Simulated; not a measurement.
# Metal on semiconductor: Si/CaF2/NiSi2

Aim: where the metal's Fermi level sits in the semiconductor's gap in Si/CaF2/NiSi2, and what the stack passes. The semiconductor is Si diamond(111), undoped, with its far face capped by hydrogen, and the metal is NiSi2 fluorite(111), with CaF2 fluorite(111) between them (whole trilayers). After relaxation the nearest pair at the metal is Si–F at 3.74 Å, at a slant, too long for a bond. The common net has a side of 3.868 Å, which strains the semiconductor by +0.0 %, the layer between by -0.7 % and the metal by +0.7 %, against typed lattice constants near PBE's. The first steps treat the bulk crystals alone.

Main program and level: unnamed code; PBE DFT, plane waves, PAW files, in the first sound run; inputs show where later runs differ.

### Step 1. The starting structure

Symmetry: Fd-3m, No. 227, cubic system. Conventional cell: a = 5.470 Å, b = 5.470 Å, c = 5.470 Å, α = 90.00°, β = 90.00°, γ = 90.00°. Si has 4 Si at 2.37 Å nearest.

### Step 2. The strained electrode, 6 atoms, electrode Si diamond(111)

The electrode is held to the junction's net and relaxed along the normal; its spacing is used for the ideal lead layers.

input.yaml reads:

```yaml
crystal:
  lattice:
    - [3.868, 0.0, 0.0]
    - [-1.934, 3.3497862618, 0.0]
    - [0.0, 0.0, 9.474102032]
  atoms:
    - { symbol: Si, position: [0.0, 0.0, 0.0] }
    - { symbol: Si, position: [0.0, 0.0, 0.25] }
    - { symbol: Si, position: [0.3333333333, 0.6666666667, 0.3333333333] }
    - { symbol: Si, position: [0.3333333333, 0.6666666667, 0.5833333333] }
    - { symbol: Si, position: [0.6666666667, 0.3333333333, 0.6666666667] }
    - { symbol: Si, position: [0.6666666667, 0.3333333333, 0.9166666667] }
kpoints:
  mp_grid: { grid: [12, 12, 3] }
scf:
  occupations: { method: fermi_dirac, width: 0.1 }
  max_iter: 150
hamiltonian:
  xc: pbe
relax:
  f_tol: 0.01
  max_steps: 40
  cell: { fix: [a, b, angles] }
```

On the command line:

```sh
> dft run input.yaml --threads 8 --pin off --max-ram 24576MiB --backend cpu --events-out ev --progress --plain --runs-dir out
```

Numbers of over 12 decimals in the logs are rounded to 6 here.

What it wrote:

```text
Engine: dft, x86_64-unknown-linux-gnu
Pseudopotentials: kind: paw
Pseudopotential: Si, paw, valence charge 4, recommended cutoff 420 eV (normal), Si.paw
Functional definition: PBE
  parameter kappa = 0.804
  parameter beta = 0.066725
  exchange = pbe_x(kappa = kappa, mu = beta*pi^2/3)
  correlation = pbe_c(beta = beta)
Crystal: 6 atoms, lattice volume = 122.756 Å³
Basis set: ecut = 420 eV, 2431 PW (Γ), exchange–correlation on 54×54×128 points (8 copies of the dense FFT grid, shifted against one another)
Bands: 18, of which v1, the nominal top of the filled ones, is band 12 counted from 1 (11 counted from 0)
Symmetry: 36 space group operations
Space group: R-3m (ITA 166), of the structure as read, at distance tolerance 5.0e-5 Å
k-points: 50 of 432
Non-local potential: Si, projectors of the file, l = 0: 2, l = 1: 2, l = 2: 2
PAW form: soft (Blöchl's): semilocal exchange-correlation on the pseudo side does not see the compensation charge
PAW one-centre angular grid: Si, 110 points (default); XC on 64 Gauss nodes
Initial density: superposition of atomic densities (neutral atoms: chi_scale 0, normalization atom), corrected by the library's trained network
Initial wavefunctions: pseudopotential atomic-orbital guess
Functional: x = pbe(κ = 0.804, μ = 0.219515), c = pbe(β = 0.066725)
SCF iter   1: F=—  HF=-3814.860063 eV  |F-HF|=—  |Δ(HF+E_count)|=         —  Δρ=1.29e-3  dr2=1.36e-3  ethr=1.77e-3  ⟨swp⟩=6.6  Hψ=5602  notcnv=0
preconditioner: auto → Resta (q_TF=auto, 2.079 Å⁻¹)  ε∞=5.4  [insulator: Δε(μ)=0.737 eV  Ē_g=7.830 eV  σ=0.100 eV  W_gap=0.95  n_scr=24 (ndim 8)  ℏωp=16.4 eV  f_vac=0.000  D(μ)=0.04/eV (n_scr^D=0)  ε∞_Penn≈5.4]
SCF iter   2: F=—  HF=-3814.861012 eV  |F-HF|=—  |Δ(HF+E_count)|=   9.49e-4  Δρ=6.96e-4  dr2=4.14e-4  ethr=5.68e-6  ⟨swp⟩=2.3  Hψ=1815  notcnv=0
SCF iter   3: F=—  HF=-3814.861168 eV  |F-HF|=—  |Δ(HF+E_count)|=   1.56e-4  Δρ=8.37e-5  dr2=1.12e-5  ethr=1.73e-6  ⟨swp⟩=2.0  Hψ=1500  notcnv=0
SCF iter   4: F=—  HF=-3814.861179 eV  |F-HF|=—  |Δ(HF+E_count)|=   1.05e-5  Δρ=2.15e-5  dr2=9.42e-7  ethr=4.66e-8  ⟨swp⟩=2.0  Hψ=1500  notcnv=0
iter 5 did not close the SCF: its close was put off for the readings that it lacked (scf_convergence_deferred on its scf_iter line)
SCF iter   5: F=-3814.861179 eV  HF=-3814.861179 eV  |F-HF|=2.62e-8  |Δ(HF+E_count)|=   9.27e-7  Δρ=4.84e-6  dr2=1.59e-8  ethr=3.93e-9  ⟨swp⟩=2.0  Hψ=1496  notcnv=0
SCF iter   6: F=-3814.861179 eV  HF=-3814.861179 eV  |F-HF|=8.87e-11  |Δ(HF+E_count)|=   3.07e-8  Δρ=1.61e-6  dr2=2.12e-9  ethr=6.62e-11  ⟨swp⟩=2.1  Hψ=3018  notcnv=0
SCF 1 converged in 6 iterations: F = -3814.861179 eV  dr2 = 2.12e-9
  greatest PAW one-centre occupation: 0.633 electrons in one spin orbital (limit 2), on the Si atom at site 5 (counted from 0), in its partial waves of l = 0
relax step   1: F+E_penalty+E_count = -3814.86117947 eV  Δ(F+E_penalty+E_count) = +0.000e0 eV  max|allowed force component| = 7.205e-4 eV/Å  Δτ_max = 0.0000 Å  P = +0.003 GPa  Ω = 122.756 Å³  fix = [a, b, alpha, beta, gamma]  reactions: a +0.005, b +0.005 GPa  (6 SCF iters, dr2 threshold 1.00e-7 eV, accepted)
Initial density: handed on by an earlier stage of this run
Initial wavefunctions: pseudopotential atomic-orbital guess (no wavefunctions were taken with the density)
iter 1 solved again at ethr=5.58e-8 eV; its pass at ethr=3.10e-3 eV (dr2=1.34e-5 eV) is discarded
SCF iter   1: F=—  HF=-3814.861177 eV  |F-HF|=—  |Δ(HF+E_count)|=         —  Δρ=1.44e-6  dr2=1.24e-9  ethr=5.58e-8  ⟨swp⟩=3.2  Hψ=8277  notcnv=0
eigensolver tolerance schedule: the retry pair's looser diagonalisation over-reported the residual by 10815.37 of it (diagonalisation noise at 0.24 of the residual, at the tolerance the schedule requests for it); recorded, not acted on — ethr = c·dr2/N_el stays at c = 1.0e-1
preconditioner: auto → Resta (q_TF=auto, 2.079 Å⁻¹)  ε∞=5.4  [insulator: Δε(μ)=0.739 eV  Ē_g=7.831 eV  σ=0.100 eV  W_gap=0.95  n_scr=24 (ndim 8)  ℏωp=16.4 eV  f_vac=0.000  D(μ)=0.04/eV (n_scr^D=0)  ε∞_Penn≈5.4]
SCF iter   2: F=—  HF=-3814.861179 eV  |F-HF|=—  |Δ(HF+E_count)|=   2.05e-6  Δρ=1.12e-6  dr2=1.09e-9  ethr=5.16e-12  ⟨swp⟩=3.2  Hψ=2062  notcnv=0
SCF iter   3: F=—  HF=-3814.861179 eV  |F-HF|=—  |Δ(HF+E_count)|=  1.04e-10  Δρ=4.09e-7  dr2=1.47e-10  ethr=4.54e-12  ⟨swp⟩=2.0  Hψ=1251  notcnv=0
SCF iter   4: F=-3814.861179 eV  HF=-3814.861179 eV  |F-HF|=2.73e-12  |Δ(HF+E_count)|=  4.05e-11  Δρ=1.73e-8  dr2=1.78e-13  ethr=1.00e-12  ⟨swp⟩=4.0  Hψ=2906  notcnv=0
SCF 2 converged in 4 iterations: F = -3814.861179 eV  dr2 = 1.78e-13
relax step   2: F+E_penalty+E_count = -3814.86117947 eV  Δ(F+E_penalty+E_count) = -2.901e-10 eV  max|allowed force component| = 7.204e-4 eV/Å  Δτ_max = 0.0000 Å  P = +0.003 GPa  Ω = 122.756 Å³  fix = [a, b, alpha, beta, gamma]  reactions: a +0.005, b +0.005 GPa  stress off target by 1.20e-3 GPa on what of the cell is left free  SCF on the basis re-selected at this cell (its energy is not comparable with the rows above)  (4 SCF iters)
basis re-selected at this cell: Δ(F+E_penalty+E_count) = -2.901e-10 eV, ΔP = +0.000 GPa vs the last step (what re-selecting the basis moved, of the pressure what is left beyond the Pulay correction that the steps carried, after the strain that the cell walked since its last selection, with what the two solves' SCF thresholds leave and, on support functions, any second-order correction that the steps lacked; it is no  [...]
SCF converged after 4 iterations
Free energy (F): -3814.861179 eV
Harris-Foulkes:  -3814.861179 eV  (|F-HF|=2.73e-12)
Internal energy: -3814.858964 eV  (E = F + TS)
E sigma→0 (E₀):  -3814.860071 eV
Entropy (-TS):   -0.002216 eV (-0.369 meV/atom)
Fermi energy:    6.322458 eV
--- Per-component energies (eV) ---
  E_band       = 24.043848
  E_kinetic    = 240.400167
  E_local      = -168.417913  (includes V_loc(G=0)·N_el)
  E_nonlocal   = 155.251767
  E_hartree    = 45.515315
  E_xc         = -330.364243
  E_vxc        = -279.456073  (∫ρ·V_xc dr)
  E_paw        = -3076.584018  (= ΣΔE_a)
  E_vpaw       = -14.764767  (= ΣTr[D̂ρ^β])
  E_aug_tail   = 0.000038  (compensation charges beyond the density's cutoff)
  E_ewald      = -680.660077
  E_smearing   = -0.002216  (= −TS)
  E_closure    = 0.000000  (closes the sum)
  Σ components = -3814.861179   (vs F -3814.861179, Δ=0.00e0)
--- Forces (eV/Å), atoms counted from 1 ---
  atom   1  Si    -0.00000000     0.00000000    -0.00072036
  atom   2  Si     0.00000000    -0.00000000     0.00072036
  atom   3  Si    -0.00000000     0.00000000    -0.00072036
  atom   4  Si     0.00000000    -0.00000000     0.00072036
  atom   5  Si     0.00000000     0.00000000    -0.00072036
  atom   6  Si    -0.00000000    -0.00000000     0.00072036
  max |Σ_I F_I| component: 3.70e-17 eV/Å
--- Stress (GPa, compression-positive) ---
        0.004993      -0.000000       0.000000
        0.000000       0.004993       0.000000
        0.000000      -0.000000      -0.001198
  P = ⅓ Tr σ = 0.0029 GPa (0.029 kbar)
--- Relaxed structure (1 steps of the walk, 1 accepted, 1 SCFs on fresh bases) ---
  F+E_penalty+E_count = -3814.86117947 eV   max|allowed force component| = 7.204e-4 eV/Å   (the final SCF, on the basis selected at the relaxed cell)
  cell:  # Å, volume = 122.7557 Å³
    - [3.868000, 0.0, 0.0]
    - [-1.934000, 3.349786, 0.0]
    - [0.0, 0.0, 9.474102032]
  atoms:
    - { symbol: Si, position: [0.0, 0.0, 0.0] }
    - { symbol: Si, position: [0.0, 0.0, 0.250000] }
    - { symbol: Si, position: [0.333333, 0.666667, 0.333333] }
    - { symbol: Si, position: [0.333333, 0.666667, 0.583333] }
    - { symbol: Si, position: [0.666667, 0.333333, 0.666667] }
    - { symbol: Si, position: [0.666667, 0.333333, 0.916667] }
```

Wall time 2.1 s (8 threads of Intel Xeon Platinum 8375C at 2.90GHz (Ice Lake), shared host); peak memory 0.59 GiB; 12 s of CPU time.

Little changed from the start: no atom moved by 0.005 Å and no cell edge by 0.1 %.

This step gave:

| Property | Result |
| --- | --- |
| free energy | -3814.8612 eV |
| Fermi energy | 6.322 eV |
| pressure | 0.002930 GPa |

### Step 3. The strained electrode, 9 atoms, electrode NiSi2 fluorite(111)

System of this step: Si2Ni (NiSi2). Symmetry: R-3m, No. 166, trigonal system. Conventional cell: a = 3.868 Å, b = 3.868 Å, c = 9.356 Å, α = 90.00°, β = 90.00°, γ = 120.00°. Nearest to Si lie 4 Ni at 2.34 to 2.37 Å. Nearest to Ni lie 8 Si at 2.34 to 2.37 Å. Farther neighbours are not listed.

The electrode is held to the junction's net and relaxed along the normal; its spacing is used for the ideal lead layers.

input.yaml, the sections that differ from step 2:

```yaml
crystal:
  lattice:
    - [3.868, 0.0, 0.0]
    - [-1.934, 3.3497862618, 0.0]
    - [0.0, 0.0, 9.3563225771]
  atoms:
    - { symbol: Si, position: [0.0, 0.0, 0.0] }
    - { symbol: Ni, position: [0.3333333333, 0.6666666667, 0.0833333333] }
    - { symbol: Si, position: [0.6666666667, 0.3333333333, 0.1666666667] }
    - { symbol: Si, position: [0.3333333333, 0.6666666667, 0.3333333333] }
    - { symbol: Ni, position: [0.6666666667, 0.3333333333, 0.4166666667] }
    - { symbol: Si, position: [0.0, 0.0, 0.5] }
    - { symbol: Si, position: [0.6666666667, 0.3333333333, 0.6666666667] }
    - { symbol: Ni, position: [0.0, 0.0, 0.75] }
    - { symbol: Si, position: [0.3333333333, 0.6666666667, 0.8333333333] }
# kpoints, scf, hamiltonian, relax: as in step 2
```

What it wrote:

```text
[...]
Crystal: 9 atoms, lattice volume = 121.230 Å³
Basis set: ecut = 420 eV, 2359 PW (Γ), exchange–correlation on 54×54×128 points (8 copies of the dense FFT grid, shifted against one another)
Bands: 48, of which v1, the nominal top of the filled ones, is band 39 counted from 1 (38 counted from 0)
Symmetry: 36 space group operations
[...]
k-points: 50 of 432
[...]
SCF iter   1: F=—  HF=-21337.238360 eV  |F-HF|=—  |Δ(HF+E_count)|=         —  Δρ=1.01e-2  dr2=8.93e-2  ethr=1.77e-3  ⟨swp⟩=7.8  Hψ=10264  notcnv=0  defer=3
[...]
SCF iter   8: F=-21337.228386 eV  HF=-21337.228386 eV  |F-HF|=3.47e-9  |Δ(HF+E_count)|=   1.45e-7  Δρ=2.65e-6  dr2=1.29e-8  ethr=1.28e-10  ⟨swp⟩=4.1  Hψ=8469  notcnv=0
SCF 1 converged in 8 iterations: F = -21337.228386 eV  dr2 = 1.29e-8
[...]
relax step   1: F+E_penalty+E_count = -21337.22838603 eV  Δ(F+E_penalty+E_count) = +0.000e0 eV  max|allowed force component| = 6.706e-2 eV/Å  Δτ_max = 0.0000 Å  P = -0.190 GPa  Ω = 121.230 Å³  fix = [a, b, alpha, beta, gamma]  reactions: a -1.567, b -1.567 GPa  (8 SCF iters, dr2 threshold 1.00e-7 eV, accepted)
Crystal: 9 atoms, lattice volume = 121.790 Å³
Basis set: ecut = 420 eV, 2407 PW (Γ), exchange–correlation on 54×54×128 points (8 copies of the dense FFT grid, shifted against one another)
[...]
SCF iter   6: F=-21337.234503 eV  HF=-21337.234503 eV  |F-HF|=1.60e-8  |Δ(HF+E_count)|=   2.05e-7  Δρ=5.40e-6  dr2=3.41e-8  ethr=4.28e-10  ⟨swp⟩=2.9  Hψ=8390  notcnv=0
SCF 2 converged in 6 iterations: F = -21337.234503 eV  dr2 = 3.41e-8
relax step   2: F+E_penalty+E_count = -21337.23450292 eV  Δ(F+E_penalty+E_count) = -6.117e-3 eV  max|allowed force component| = 4.024e-2 eV/Å  Δτ_max = 0.0013 Å  P = -0.858 GPa  Ω = 121.790 Å³  energy of the carried Pulay correction = -1.481e-4 eV  fix = [a, b, alpha, beta, gamma]  reactions: a -1.921, b -1.921 GPa  (6 SCF iters, dr2 threshold 9.00e-7 eV, accepted)
Crystal: 9 atoms, lattice volume = 122.304 Å³
Basis set: ecut = 420 eV, 2419 PW (Γ), exchange–correlation on 54×54×128 points (8 copies of the dense FFT grid, shifted against one another)
[...]
SCF iter   6: F=-21337.236440 eV  HF=-21337.236440 eV  |F-HF|=1.42e-8  |Δ(HF+E_count)|=   1.91e-7  Δρ=4.84e-6  dr2=2.75e-8  ethr=3.80e-10  ⟨swp⟩=2.7  Hψ=8421  notcnv=0
SCF 3 converged in 6 iterations: F = -21337.236440 eV  dr2 = 2.75e-8
relax step   3: F+E_penalty+E_count = -21337.23644019 eV  Δ(F+E_penalty+E_count) = -1.937e-3 eV  max|allowed force component| = 8.194e-3 eV/Å  Δτ_max = 0.0003 Å  P = -1.452 GPa  Ω = 122.304 Å³  energy of the carried Pulay correction = -2.834e-4 eV  fix = [a, b, alpha, beta, gamma]  reactions: a -2.205, b -2.205 GPa  (6 SCF iters, dr2 threshold 9.00e-7 eV, accepted)
[...]
relax step   4: F+E_penalty+E_count = -21337.23645562 eV  Δ(F+E_penalty+E_count) = -1.543e-5 eV  max|allowed force component| = 2.820e-3 eV/Å  Δτ_max = 0.0005 Å  P = -1.463 GPa  Ω = 122.312 Å³  energy of the carried Pulay correction = -2.855e-4 eV  fix = [a, b, alpha, beta, gamma]  reactions: a -2.195, b -2.195 GPa  (6 SCF iters, dr2 threshold 6.78e-9 eV, accepted)
[...]
SCF iter   6: F=-21337.236763 eV  HF=-21337.236763 eV  |F-HF|=1.46e-11  |Δ(HF+E_count)|=  1.46e-11  Δρ=1.06e-7  dr2=1.10e-11  ethr=1.00e-12  ⟨swp⟩=3.1  Hψ=8874  notcnv=0
SCF 5 converged in 6 iterations: F = -21337.236763 eV  dr2 = 1.10e-11
relax step   5: F+E_penalty+E_count = -21337.23676253 eV  Δ(F+E_penalty+E_count) = -3.069e-4 eV  max|allowed force component| = 2.761e-3 eV/Å  Δτ_max = 0.0000 Å  P = -1.461 GPa  Ω = 122.312 Å³  fix = [a, b, alpha, beta, gamma]  reactions: a -2.195, b -2.195 GPa  stress off target by 6.86e-3 GPa on what of the cell is left free  SCF on the basis re-selected at this cell (its energy is not comparable with the rows above)  (6 SCF iters)
[...]
SCF converged after 6 iterations
Free energy (F): -21337.236763 eV
[...]
Internal energy: -21337.144225 eV  (E = F + TS)
E sigma→0 (E₀):  -21337.190494 eV
Entropy (-TS):   -0.092538 eV (-10.282 meV/atom)
Fermi energy:    12.679644 eV
[...]
--- Forces (eV/Å), atoms counted from 1 ---
  atom   1  Si    -0.00000000    -0.00000000     0.00276069
  atom   2  Ni    -0.00000000     0.00000000     0.00000000
  atom   3  Si    -0.00000000     0.00000000    -0.00276069
  atom   4  Si    -0.00000000    -0.00000000     0.00276069
  atom   5  Ni     0.00000000     0.00000000     0.00000000
  atom   6  Si     0.00000000     0.00000000    -0.00276069
  atom   7  Si     0.00000000    -0.00000000     0.00276069
  atom   8  Ni     0.00000000    -0.00000000     0.00000000
  atom   9  Si    -0.00000000     0.00000000    -0.00276069
  max |Σ_I F_I| component: 4.93e-17 eV/Å
--- Stress (GPa, compression-positive) ---
       -2.195251      -0.000000       0.000000
       -0.000000      -2.195251      -0.000000
       -0.000000      -0.000000       0.006857
  P = ⅓ Tr σ = -1.4612 GPa (-14.612 kbar)
--- Relaxed structure (4 steps of the walk, 4 accepted, 1 SCFs on fresh bases) ---
[...]
cell:  # Å, volume = 122.3124 Å³
    - [3.868000, 0, 0]
    - [-1.934000, 3.349786, 0]
    - [0, 0, 9.439892]
  atoms:
    - { symbol: Si, position: [0, 0, -0.000118574] }
    - { symbol: Ni, position: [0.333333, 0.666667, 0.083333] }
    - { symbol: Si, position: [0.666667, 0.333333, 0.166785] }
    - { symbol: Si, position: [0.333333, 0.666667, 0.333215] }
    - { symbol: Ni, position: [0.666667, 0.333333, 0.416667] }
    - { symbol: Si, position: [0, 0, 0.500119] }
    - { symbol: Si, position: [0.666667, 0.333333, 0.666548] }
    - { symbol: Ni, position: [0, 0, 0.750000] }
    - { symbol: Si, position: [0.333333, 0.666667, 0.833452] }
```

Elapsed: 13 s, on 8 threads; peak memory 0.82 GiB.

This run has no spin polarisation, although Ni can carry a moment.

Relaxation path:

| step | energy less that of the first step (eV) | largest force component (eV/Å) | pressure (GPa) | volume (Å³) |
| --- | --- | --- | --- | --- |
| 1 | 0.0000 | 0.0671 | -0.19 | 121.23 |
| 2 | -0.0061 | 0.0402 | -0.86 | 121.79 |
| 3 | -0.0081 | 0.0082 | -1.45 | 122.30 |
| 4 | -0.0081 | 0.0028 | -1.46 | 122.31 |
| 5* | -0.0084 | 0.0028 | -1.46 | 122.31 |

Relaxation steps marked * repeat the geometry before them on a plane-wave basis chosen anew for their cell, so energy and pressure can jump there.

The run keeps the 36 symmetry operations that it works with, so distortions that break them were not tested.

```csv
"conventional cell, symmetrised",before,after,change
a (Å),3.868,3.868,-0.0 %
b (Å),3.868,3.868,-0.0 %
c (Å),9.356,9.440,+0.9 %
volume (Å³/atom),13.47,13.59,+0.9 %
```

Final coordinates:

```cif
data_structure
_symmetry_space_group_name_H-M 'P 1'
_symmetry_Int_Tables_number 1
_cell_length_a 3.8680
_cell_length_b 3.8680
_cell_length_c 9.4399
_cell_angle_alpha 90.000
_cell_angle_beta 90.000
_cell_angle_gamma 120.000
_cell_volume 122.31
loop_
_atom_site_label
_atom_site_type_symbol
_atom_site_fract_x
_atom_site_fract_y
_atom_site_fract_z
_atom_site_occupancy
Si1 Si 0.00000 0.00000 0.99988 1
Ni2 Ni 0.33333 0.66667 0.08333 1
Si3 Si 0.66667 0.33333 0.16679 1
Si4 Si 0.33333 0.66667 0.33321 1
Ni5 Ni 0.66667 0.33333 0.41667 1
Si6 Si 0.00000 0.00000 0.50012 1
Si7 Si 0.66667 0.33333 0.66655 1
Ni8 Ni 0.00000 0.00000 0.75000 1
Si9 Si 0.33333 0.66667 0.83345 1
```

This step gave:

| Quantity | Value |
| --- | --- |
| free energy | -21337.2368 eV |
| Fermi energy | 12.68 eV |
| pressure | -1.461 GPa |

The relaxation ends with a largest force component of 0.0028 eV/Å.

(Continued in part 2 of 5.)

[Logs are printed without paths, hosts, clocks, repeated set-up lines and the standing remarks that a program may print on its own settings, such as how far it seeks lower states.]

[Hosts, paths, dates, database ids (printed as entryN), source tags and the programs' standing remarks are cut or masked in the printed files.]
